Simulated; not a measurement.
## Fe wire along [111], 3 atoms a period: bands by functional and under strain

What gap, if any, does the Fe wire along [111], 3 atoms a period have, and how does it change with the functional and under strain?

Program: an electronic-structure code. Level of theory: DFT PBE, plane waves, PAW; relaxation of a wire's period, in the first sound run; inputs show where later runs differ. Results are calculated unless marked as measured.

## Step 1: Starting point

The cell holds 3 atoms: 3 Fe. Cell: a = 8.801 Å, b = 9.111 Å, c = 2.451 Å, α = 90.0°, β = 90.0°, γ = 90.0°. Vacuum lies along a and b. The structure's axis is c.

## Step 2: The relaxed wire

Band widths follow the bond lengths, so the wire is relaxed first. The atoms and the third cell vector are free; the box across stays fixed as vacuum. Moments are seeded so that a magnetic state can form if it lies lower. A Fermi-Dirac smearing is set since the result may be a metal. The pressure printed is a third of the stress's trace over the whole box, vacuum included; only the stress along the axis is relaxed.

input.yaml reads:

```yaml
crystal:
  lattice:
    - [8.801, 0.0, 0.0]
    - [0.0, 9.111, 0.0]
    - [0.0, 0.0, 2.4508518927]
  atoms:
    - { symbol: Fe, position: [0.386319736, 0.373175283, 0.0], spin: 2.4 }
    - { symbol: Fe, position: [0.386319736, 0.626790179, 0.333333333], spin: 2.4 }
    - { symbol: Fe, position: [0.613693011, 0.499982731, 0.666666667], spin: 2.4 }
magnetization:
  spin_polarized: true
kpoints:
  mp_grid: { grid: [1, 1, 33] }
scf:
  occupations: { method: fermi_dirac, width: 0.05 }
hamiltonian:
  xc: pbe
relax:
  cell: { fix: [a, b, alpha, beta, gamma] }
  max_steps: 60
```

Launch:

```console
$ dft run input.yaml --threads 4 --pin off --max-ram 16384MiB --backend cpu --events-out ev --progress --plain --runs-dir out
```

Numbers of over 12 decimals in the logs are rounded to 6 here.

Log:

```text
Engine: dft, aarch64-unknown-linux-gnu
Pseudopotentials: kind: paw
Pseudopotential: Fe, paw, valence charge 16, recommended cutoff 420 eV (normal), Fe.paw
Functional definition: PBE
  parameter kappa = 0.804
  parameter beta = 0.066725
  exchange = pbe_x(kappa = kappa, mu = beta*pi^2/3)
  correlation = pbe_c(beta = beta)
Crystal: 3 atoms, lattice volume = 196.524 Å³
Basis set: ecut = 420 eV, 3823 PW (Γ), exchange–correlation on 120×128×36 points (8 copies of the dense FFT grid, shifted against one another)
Bands: 34, of which v1, the nominal top of the filled ones, is band 24 counted from 1 (23 counted from 0)
Symmetry: 2 space group operations
Space group: P2 (ITA 3), of the structure as read, at distance tolerance 5.8e-5 Å
Magnetic group: BNS 3.1 (UNI 8), of the structure as read, at distance tolerance 5.8e-5 Å
k-points: 17 of 33
Non-local potential: Fe, projectors of the file, l = 0: 3, l = 1: 2, l = 2: 3, l = 3: 1
PAW form: soft (Blöchl's): semilocal exchange-correlation on the pseudo side does not see the compensation charge
PAW one-centre angular grid: Fe, 590 points (default); XC on 64 Gauss nodes
Initial density: superposition of atomic densities (neutral atoms: chi_scale 0, normalization atom)
Starting moments: Σ|m| = 7.2 μB on 3 of 3 sites
Initial wavefunctions: pseudopotential atomic-orbital guess
Functional: x = pbe(κ = 0.804, μ = 0.219515), c = pbe(β = 0.066725)
SCF iter   1: F=—  HF=-13433.921688 eV  |F-HF|=—  |Δ(HF+E_count)|=         —  Δρ=3.38e-2 (↑3.38e-2 ↓3.00e-2)  dr2=7.18e0  dr2_m=1.45e0  M=8.339 μB ∫|m|=8.380 μB  β_m=0.30  ethr=3.10e-3  ⟨swp⟩=8.8  Hψ=5540  notcnv=0
Mixer restart at iter 1: flushing history
preconditioner: auto → LDOS  [metal: Δε(μ)=0.028 eV  Ē_g=4.678 eV  σ=0.050 eV  W_gap=0.14  n_scr=28 (ndim 8)  ℏωp=13.0 eV  f_vac=0.606  D(μ)=5.14/eV (n_scr^D=28)]
spin=Collinear: LDOS preconditioning applied to the charge; magnetization (m = ρ↑ − ρ↓) channel mixes plain (no charge-response kernel on spin).
SCF iter   2: F=—  HF=-13433.961226 eV  |F-HF|=—  |Δ(HF+E_count)|=   3.95e-2  Δρ=2.79e-2 (↑2.79e-2 ↓2.31e-2)  dr2=1.73e0  dr2_m=1.04e0  M=8.661 μB ∫|m|=8.733 μB  β_m=0.50  ethr=3.10e-3  ⟨swp⟩=2.6  Hψ=2188  notcnv=0  defer=31
SCF iter   3: F=—  HF=-13435.546779 eV  |F-HF|=—  |Δ(HF+E_count)|=    1.59e0  Δρ=1.37e-2 (↑9.33e-3 ↓1.37e-2)  dr2=6.34e-2  dr2_m=2.26e-1  M=9.147 μB ∫|m|=9.313 μB  β_m=0.62  ethr=3.10e-3  ⟨swp⟩=3.0  Hψ=2074  notcnv=0  defer=31
SCF iter   4: F=—  HF=-13435.911843 eV  |F-HF|=—  |Δ(HF+E_count)|=         —  Δρ=8.64e-3 (↑8.64e-3 ↓2.76e-3)  dr2=5.87e-2  dr2_m=5.24e-2  M=9.423 μB ∫|m|=9.681 μB  β_m=0.62  ethr=1.32e-4  ⟨swp⟩=3.6  Hψ=2530  notcnv=0  defer=36
SCF iter   5: F=—  HF=-13435.901786 eV  |F-HF|=—  |Δ(HF+E_count)|=   1.01e-2  Δρ=1.81e-3 (↑1.81e-3 ↓1.26e-3)  dr2=1.29e-2  dr2_m=1.17e-3  M=9.446 μB ∫|m|=9.748 μB  β_m=0.63  ethr=1.22e-4  ⟨swp⟩=2.6  Hψ=2211  notcnv=0  defer=36
SCF iter   6: F=—  HF=-13435.907895 eV  |F-HF|=—  |Δ(HF+E_count)|=   6.11e-3  Δρ=9.95e-4 (↑9.95e-4 ↓5.64e-4)  dr2=8.79e-4  dr2_m=8.34e-4  M=9.450 μB ∫|m|=9.756 μB  β_m=0.70  ethr=2.68e-5  ⟨swp⟩=2.4  Hψ=2151  notcnv=0  defer=38
SCF iter   7: F=—  HF=-13435.908543 eV  |F-HF|=—  |Δ(HF+E_count)|=   6.48e-4  Δρ=3.48e-4 (↑2.82e-4 ↓3.48e-4)  dr2=1.28e-4  dr2_m=1.50e-4  M=9.457 μB ∫|m|=9.772 μB  β_m=0.78  ethr=1.83e-6  ⟨swp⟩=2.6  Hψ=2073  notcnv=0  defer=38
SCF iter   8: F=—  HF=-13435.908756 eV  |F-HF|=—  |Δ(HF+E_count)|=   2.14e-4  Δρ=1.09e-4 (↑7.05e-5 ↓1.09e-4)  dr2=3.34e-5  dr2_m=4.34e-6  M=9.460 μB ∫|m|=9.781 μB  β_m=0.73  ethr=2.68e-7  ⟨swp⟩=2.6  Hψ=2048  notcnv=0  defer=38
SCF iter   9: F=—  HF=-13435.908779 eV  |F-HF|=—  |Δ(HF+E_count)|=   2.31e-5  Δρ=4.02e-5 (↑2.66e-5 ↓4.02e-5)  dr2=2.12e-6  dr2_m=1.32e-6  M=9.462 μB ∫|m|=9.784 μB  β_m=0.76  ethr=6.96e-8  ⟨swp⟩=2.5  Hψ=2032  notcnv=0  defer=38
SCF iter  10: F=—  HF=-13435.908782 eV  |F-HF|=—  |Δ(HF+E_count)|=   2.21e-6  Δρ=1.27e-5 (↑7.03e-6 ↓1.27e-5)  dr2=2.53e-7  dr2_m=1.29e-7  M=9.462 μB ∫|m|=9.784 μB  β_m=0.88  ethr=4.42e-9  ⟨swp⟩=2.5  Hψ=1874  notcnv=0  defer=38
SCF iter  11: F=—  HF=-13435.908782 eV  |F-HF|=—  |Δ(HF+E_count)|=   4.86e-7  Δρ=5.62e-6 (↑4.43e-6 ↓5.62e-6)  dr2=6.10e-8  dr2_m=2.31e-8  M=9.462 μB ∫|m|=9.784 μB  β_m=0.83  ethr=5.27e-10  ⟨swp⟩=2.6  Hψ=1979  notcnv=0  defer=38
SCF iter  12: F=-13435.908782 eV  HF=-13435.908782 eV  |F-HF|=5.99e-8  |Δ(HF+E_count)|=   3.51e-8  Δρ=4.23e-6 (↑1.01e-6 ↓4.23e-6)  dr2=6.76e-8  dr2_m=6.07e-9  M=9.462 μB ∫|m|=9.784 μB  ethr=1.27e-10  ⟨swp⟩=2.3  Hψ=3865  notcnv=0
SCF 1 converged in 12 iterations: F = -13435.908782 eV  dr2 = 6.76e-8
  greatest PAW one-centre occupation: 1.003 electrons in one spin orbital (limit 2), on the Fe atom at site 2 (counted from 0), in its partial waves of l = 1
relax step   1: F+E_penalty+E_count = -13435.90878215 eV  Δ(F+E_penalty+E_count) = +0.000e0 eV  max|allowed force component| = 1.269e0 eV/Å  Δτ_max = 0.0000 Å  P = -1.817 GPa  Ω = 196.524 Å³  fix = [a, b, alpha, beta, gamma]  reactions: a -1.944, b -1.929 GPa; alpha -0.004 GPa/rad  (12 SCF iters, dr2 threshold 1.00e-7 eV, accepted)
Crystal: 3 atoms, lattice volume = 195.125 Å³
Basis set: ecut = 420 eV, 3787 PW (Γ), exchange–correlation on 120×128×36 points (8 copies of the dense FFT grid, shifted against one another)
Initial density: handed on by an earlier stage of this run
Starting moments: Σ|m| = 7.2 μB on 3 of 3 sites; this step starts from the density that it was given
Initial wavefunctions: those handed on with the density
iter 1 solved again at ethr=2.10e-4 eV; its pass at ethr=3.10e-3 eV (dr2=1.01e-1 eV) is discarded
SCF iter   1: F=—  HF=-13436.063053 eV  |F-HF|=—  |Δ(HF+E_count)|=         —  Δρ=6.83e-3 (↑6.25e-3 ↓6.83e-3)  dr2=1.07e-1  dr2_m=6.12e-2  M=9.336 μB ∫|m|=9.624 μB  β_m=0.30  ethr=2.10e-4  ⟨swp⟩=1.7  Hψ=5287  notcnv=0
preconditioner: auto → LDOS  [metal: Δε(μ)=0.020 eV  Ē_g=4.926 eV  σ=0.050 eV  W_gap=0.10  n_scr=28 (ndim 8)  ℏωp=13.0 eV  f_vac=0.650  D(μ)=3.02/eV (n_scr^D=20)]
spin=Collinear: LDOS preconditioning applied to the charge; magnetization (m = ρ↑ − ρ↓) channel mixes plain (no charge-response kernel on spin).
SCF iter   2: F=—  HF=-13436.052985 eV  |F-HF|=—  |Δ(HF+E_count)|=   1.01e-2  Δρ=5.10e-3 (↑3.71e-3 ↓5.10e-3)  dr2=9.50e-3  dr2_m=3.12e-2  M=9.355 μB ∫|m|=9.640 μB  β_m=0.42  ethr=2.10e-4  ⟨swp⟩=2.1  Hψ=1909  notcnv=0
SCF iter   3: F=—  HF=-13436.070967 eV  |F-HF|=—  |Δ(HF+E_count)|=   1.80e-2  Δρ=2.14e-3 (↑1.91e-3 ↓2.14e-3)  dr2=1.81e-3  dr2_m=6.50e-3  M=9.356 μB ∫|m|=9.638 μB  β_m=0.54  ethr=1.98e-5  ⟨swp⟩=2.3  Hψ=2015  notcnv=0
[...]
SCF iter   5: F=—  HF=-13436.102349 eV  |F-HF|=—  |Δ(HF+E_count)|=   1.44e-4  Δρ=1.67e-4 (↑1.59e-4 ↓1.67e-4)  dr2=4.00e-5  dr2_m=3.44e-5  M=9.231 μB ∫|m|=9.478 μB  β_m=0.75  ethr=1.43e-6  ⟨swp⟩=3.0  Hψ=2307  notcnv=0
SCF iter   6: F=—  HF=-13436.102384 eV  |F-HF|=—  |Δ(HF+E_count)|=   3.46e-5  Δρ=3.00e-5 (↑2.82e-5 ↓3.00e-5)  dr2=3.31e-6  dr2_m=7.16e-7  M=9.230 μB ∫|m|=9.477 μB  β_m=0.79  ethr=8.33e-8  ⟨swp⟩=2.5  Hψ=1987  notcnv=0
SCF iter   7: F=—  HF=-13436.102385 eV  |F-HF|=—  |Δ(HF+E_count)|=   1.21e-6  Δρ=1.57e-5 (↑1.57e-5 ↓1.49e-5)  dr2=1.31e-6  dr2_m=2.65e-8  M=9.230 μB ∫|m|=9.477 μB  β_m=0.71  ethr=6.89e-9  ⟨swp⟩=2.9  Hψ=2193  notcnv=0
SCF iter   8: F=—  HF=-13436.102385 eV  |F-HF|=—  |Δ(HF+E_count)|=   9.92e-8  Δρ=5.85e-6 (↑3.36e-6 ↓5.85e-6)  dr2=1.24e-7  dr2_m=1.13e-8  M=9.230 μB ∫|m|=9.477 μB  β_m=0.80  ethr=2.73e-9  ⟨swp⟩=2.0  Hψ=1544  notcnv=0
SCF iter   9: F=-13436.102385 eV  HF=-13436.102385 eV  |F-HF|=4.32e-9  |Δ(HF+E_count)|=   5.35e-8  Δρ=1.28e-6 (↑7.01e-7 ↓1.28e-6)  dr2=7.94e-9  dr2_m=8.19e-10  M=9.230 μB ∫|m|=9.477 μB  ethr=2.59e-10  ⟨swp⟩=2.4  Hψ=3739  notcnv=0
SCF 3 converged in 9 iterations: F = -13436.102385 eV  dr2 = 7.94e-9
relax step   3: F+E_penalty+E_count = -13436.10238470 eV  Δ(F+E_penalty+E_count) = -2.658e-2 eV  max|allowed force component| = 2.636e-1 eV/Å  Δτ_max = 0.0488 Å  P = +0.447 GPa  Ω = 195.318 Å³  energy of the carried Pulay correction = +1.238e-4 eV  fix = [a, b, alpha, beta, gamma]  reactions: a +0.500, b +0.501 GPa; alpha -0.003 GPa/rad  (9 SCF iters, dr2 threshold 3.00e-7 eV, accepted)
[...]
relax step   4: F+E_penalty+E_count = -13436.10752811 eV  Δ(F+E_penalty+E_count) = -5.143e-3 eV  max|allowed force component| = 1.264e-2 eV/Å  Δτ_max = 0.0137 Å  P = +0.056 GPa  Ω = 195.584 Å³  energy of the carried Pulay correction = +9.644e-5 eV  fix = [a, b, alpha, beta, gamma]  reactions: a +0.085, b +0.094 GPa; alpha -0.004 GPa/rad  (8 SCF iters, dr2 threshold 3.00e-7 eV, accepted)
[...]
relax step   5: F+E_penalty+E_count = -13436.10754002 eV  Δ(F+E_penalty+E_count) = -1.190e-5 eV  max|allowed force component| = 8.019e-4 eV/Å  Δτ_max = 0.0007 Å  P = +0.072 GPa  Ω = 195.584 Å³  energy of the carried Pulay correction = +9.644e-5 eV  fix = [a, b, alpha, beta, gamma]  reactions: a +0.103, b +0.111 GPa; alpha -0.003 GPa/rad  (7 SCF iters, dr2 threshold 9.98e-9 eV, accepted)
Initial wavefunctions: pseudopotential atomic-orbital guess (no wavefunctions were taken with the density)
iter 1 solved again at ethr=4.27e-6 eV; its pass at ethr=3.10e-3 eV (dr2=2.05e-3 eV) is discarded
SCF iter   1: F=—  HF=-13436.107360 eV  |F-HF|=—  |Δ(HF+E_count)|=         —  Δρ=4.22e-6 (↑3.58e-6 ↓4.22e-6)  dr2=1.34e-8  dr2_m=4.00e-9  M=9.259 μB ∫|m|=9.516 μB  β_m=0.65  ethr=4.27e-6  ⟨swp⟩=3.0  Hψ=8027  notcnv=0
eigensolver tolerance schedule: the retry pair's looser diagonalisation over-reported the residual by 153359.58 of it (diagonalisation noise at an unbounded share of the residual, at the tolerance the schedule requests for it); recorded, not acted on — ethr = c·dr2/N_el stays at c = 1.0e-1
preconditioner: auto → LDOS  [metal: Δε(μ)=0.064 eV  Ē_g=4.959 eV  σ=0.050 eV  W_gap=0.29  n_scr=12 (ndim 8)  ℏωp=13.0 eV  f_vac=0.654  D(μ)=3.02/eV (n_scr^D=20)]
spin=Collinear: LDOS preconditioning applied to the charge; magnetization (m = ρ↑ − ρ↓) channel mixes plain (no charge-response kernel on spin).
SCF iter   2: F=—  HF=-13436.107431 eV  |F-HF|=—  |Δ(HF+E_count)|=   7.16e-5  Δρ=1.91e-6 (↑1.91e-6 ↓1.19e-6)  dr2=9.56e-9  dr2_m=6.58e-10  M=9.259 μB ∫|m|=9.516 μB  β_m=0.53  ethr=2.79e-11  ⟨swp⟩=4.2  Hψ=3296  notcnv=0
SCF iter   3: F=—  HF=-13436.107431 eV  |F-HF|=—  |Δ(HF+E_count)|=  5.71e-10  Δρ=5.43e-7 (↑4.47e-7 ↓5.43e-7)  dr2=4.06e-10  dr2_m=7.99e-11  M=9.259 μB ∫|m|=9.516 μB  β_m=0.59  ethr=1.99e-11  ⟨swp⟩=2.0  Hψ=1544  notcnv=0
SCF iter   4: F=—  HF=-13436.107431 eV  |F-HF|=—  |Δ(HF+E_count)|=  6.31e-10  Δρ=3.90e-7 (↑3.90e-7 ↓2.82e-7)  dr2=3.53e-10  dr2_m=3.93e-11  M=9.258 μB ∫|m|=9.516 μB  β_m=0.56  ethr=1.00e-12  ⟨swp⟩=2.0  Hψ=1875  notcnv=0
SCF iter   5: F=—  HF=-13436.107431 eV  |F-HF|=—  |Δ(HF+E_count)|=  1.00e-10  Δρ=1.06e-7 (↑6.77e-8 ↓1.06e-7)  dr2=1.77e-11  dr2_m=3.44e-12  M=9.258 μB ∫|m|=9.516 μB  β_m=0.60  ethr=1.00e-12  ⟨swp⟩=2.0  Hψ=1521  notcnv=0
SCF iter   6: F=—  HF=-13436.107431 eV  |F-HF|=—  |Δ(HF+E_count)|=  2.91e-11  Δρ=9.31e-8 (↑2.71e-8 ↓9.31e-8)  dr2=3.10e-11  dr2_m=3.42e-12  M=9.259 μB ∫|m|=9.516 μB  β_m=0.74  ethr=1.00e-12  ⟨swp⟩=1.0  Hψ=1156  notcnv=0
SCF iter   7: F=-13436.107431 eV  HF=-13436.107431 eV  |F-HF|=3.64e-12  |Δ(HF+E_count)|=  7.28e-12  Δρ=2.69e-8 (↑1.62e-8 ↓2.69e-8)  dr2=3.25e-12  dr2_m=3.21e-13  M=9.258 μB ∫|m|=9.516 μB  ethr=1.00e-12  ⟨swp⟩=4.6  Hψ=4565  notcnv=0
SCF 6 converged in 7 iterations: F = -13436.107431 eV  dr2 = 3.25e-12
relax step   6: F+E_penalty+E_count = -13436.10743127 eV  Δ(F+E_penalty+E_count) = +1.088e-4 eV  max|allowed force component| = 7.472e-4 eV/Å  Δτ_max = 0.0000 Å  P = +0.073 GPa  Ω = 195.584 Å³  fix = [a, b, alpha, beta, gamma]  reactions: a +0.105, b +0.112 GPa; alpha -0.003 GPa/rad  stress off target by 2.81e-3 GPa on what of the cell is left free  SCF on the basis re-selected at this cell (its energy is not comparable with the rows above)  (7 SCF iters)
basis re-selected at this cell: Δ(F+E_penalty+E_count) = +1.088e-4 eV, ΔP = +0.002 GPa vs the last step (what re-selecting the basis moved, of the pressure what is left beyond the Pulay correction that the steps carried, after the strain that the cell walked since its last selection, with what the two solves' SCF thresholds leave and, on support functions, any second-order correction that the steps lacked; it is no m [...]
SCF converged after 7 iterations
Magnetization: 9.2585 μB (28.6292 up, 19.3708 down)
Absolute magnetization: 9.5168 μB (∫|ρ↑−ρ↓|, with the PAW one-centre terms)
Spin contamination: 0.1094 ħ² per cell (⟨S²⟩ above its minimum at these occupations)
Per-site moments (μB) at R_I (Å): [(2.772678, 0.948814), (2.772678, 0.948814), (2.773153, 0.948814)]
Free energy (F): -13436.107431 eV
Harris-Foulkes:  -13436.107431 eV  (|F-HF|=3.64e-12)
Internal energy: -13436.083057 eV  (E = F + TS)
E sigma→0 (E₀):  -13436.095244 eV
Entropy (-TS):   -0.024375 eV (-8.125 meV/atom)
Fermi energy:    0.216927 eV
--- Per-component energies (eV) ---
  E_band       = -1516.790495
  E_kinetic    = 1045.323706
  E_local      = -22092.289004  (includes V_loc(G=0)·N_el)
  E_nonlocal   = 675.223955
  E_hartree    = 10109.659473
  E_xc         = -345.228375
  E_vxc        = -443.764949  (∫ρ·V_xc dr)
  E_paw        = -4112.961979  (= ΣΔE_a)
  E_vpaw       = -920.605767  (= ΣTr[D̂ρ^β])
  E_aug_tail   = 0.002602  (compensation charges beyond the density's cutoff)
  E_ewald      = 1284.186565
  E_smearing   = -0.024375  (= −TS)
  E_closure    = 0.000000  (closes the sum)
  Σ components = -13436.107431   (vs F -13436.107431, Δ=0.00e0)
--- Forces (eV/Å), atoms counted from 1 ---
  atom   1  Fe     0.00036522     0.00042249     0.00000536
  atom   2  Fe     0.00036522    -0.00042249    -0.00000536
  atom   3  Fe    -0.00075559     0.00000000     0.00000000
  max |Σ_I F_I| component: 2.52e-5 eV/Å
--- Stress (GPa, compression-positive) ---
        0.104662       0.000000       0.000000
        0.000000       0.112031       0.003169
        0.000000       0.003169       0.002807
  P = ⅓ Tr σ = 0.0732 GPa (0.732 kbar)
--- Relaxed structure (5 steps of the walk, 5 accepted, 1 SCFs on fresh bases) ---
  F+E_penalty+E_count = -13436.10743127 eV   max|allowed force component| = 7.472e-4 eV/Å   (the final SCF, on the basis selected at the relaxed cell)
  cell:  # Å, volume = 195.5842 Å³
    - [8.801, 0.0, 0.0]
    - [0.0, 9.111, 0]
    - [0.0, 0, 2.439134]
  atoms:
    - { symbol: Fe, position: [0.391534, 0.381898, -6.868755135533228e-5] }
    - { symbol: Fe, position: [0.391534, 0.618068, 0.333402] }
    - { symbol: Fe, position: [0.603265, 0.499983, 0.666667] }
```

Elapsed: 32 s, on 4 threads of Arm Neoverse V2, shared host; peak memory 0.56 GiB.

Step by step:

```
step  energy less that of the first step (eV)  largest force component (eV/Å)  pressure (GPa)  volume (Å³)
   1                                   0.0000                          1.2687           -1.82       196.52
   2                                  -0.1670                          0.5750           -0.67       195.12
   3                                  -0.1936                          0.2636            0.45       195.32
   4                                  -0.1987                          0.0126            0.06       195.58
   5                                  -0.1988                          0.0008            0.07       195.58
  6*                                  -0.1986                          0.0007            0.07       195.58
```

Relaxation steps marked * repeat the geometry before them on a plane-wave basis chosen anew for their cell, so energy and pressure can jump there.

The run keeps the 2 symmetry operations that it works with, so distortions that break them were not tested.

```
cell as run  before  after  change
      c (Å)   2.451  2.439  -0.5 %
```

The atoms that moved most (Å, along periodic axes as changes of fractional coordinates times the final cell, across vacuum about the mean position):

```
atom      dx      dy     dz  length
 Fe3  -0.092   0.000  0.000   0.092
 Fe2   0.046  -0.079  0.000   0.092
 Fe1   0.046   0.079  0.000   0.092
```

The relaxed structure:

```cif
data_structure
_symmetry_space_group_name_H-M 'P 1'
_symmetry_Int_Tables_number 1
_cell_length_a 8.8010
_cell_length_b 9.1110
_cell_length_c 2.4391
_cell_angle_alpha 90.000
_cell_angle_beta 90.000
_cell_angle_gamma 90.000
_cell_volume 195.58
loop_
_atom_site_label
_atom_site_type_symbol
_atom_site_fract_x
_atom_site_fract_y
_atom_site_fract_z
_atom_site_occupancy
Fe1 Fe 0.39153 0.38190 0.99993 1
Fe2 Fe 0.39153 0.61807 0.33340 1
Fe3 Fe 0.60327 0.49998 0.66667 1
```

Numbers from this step:

- energy at zero smearing: -13436.0952 eV
- total moment: 9.258 μB
- absolute moment: 9.517 μB
- cell length along the wire: 2.439 Å

Site moment by atom:

```
atom  site moment (μB)
 Fe1              2.77
 Fe2              2.77
 Fe3              2.77
```

The cell's length comes to 2.439 Å with an absolute moment of 9.52 μB a cell.

[end of part 1 of 4]

[Logs are printed without paths, hosts, clocks, repeated set-up lines and the standing remarks that a program may print on its own settings, such as how far it seeks lower states.]

[Hosts, paths, dates, database ids (printed as entryN), source tags and the programs' standing remarks are cut or masked in the printed files.]
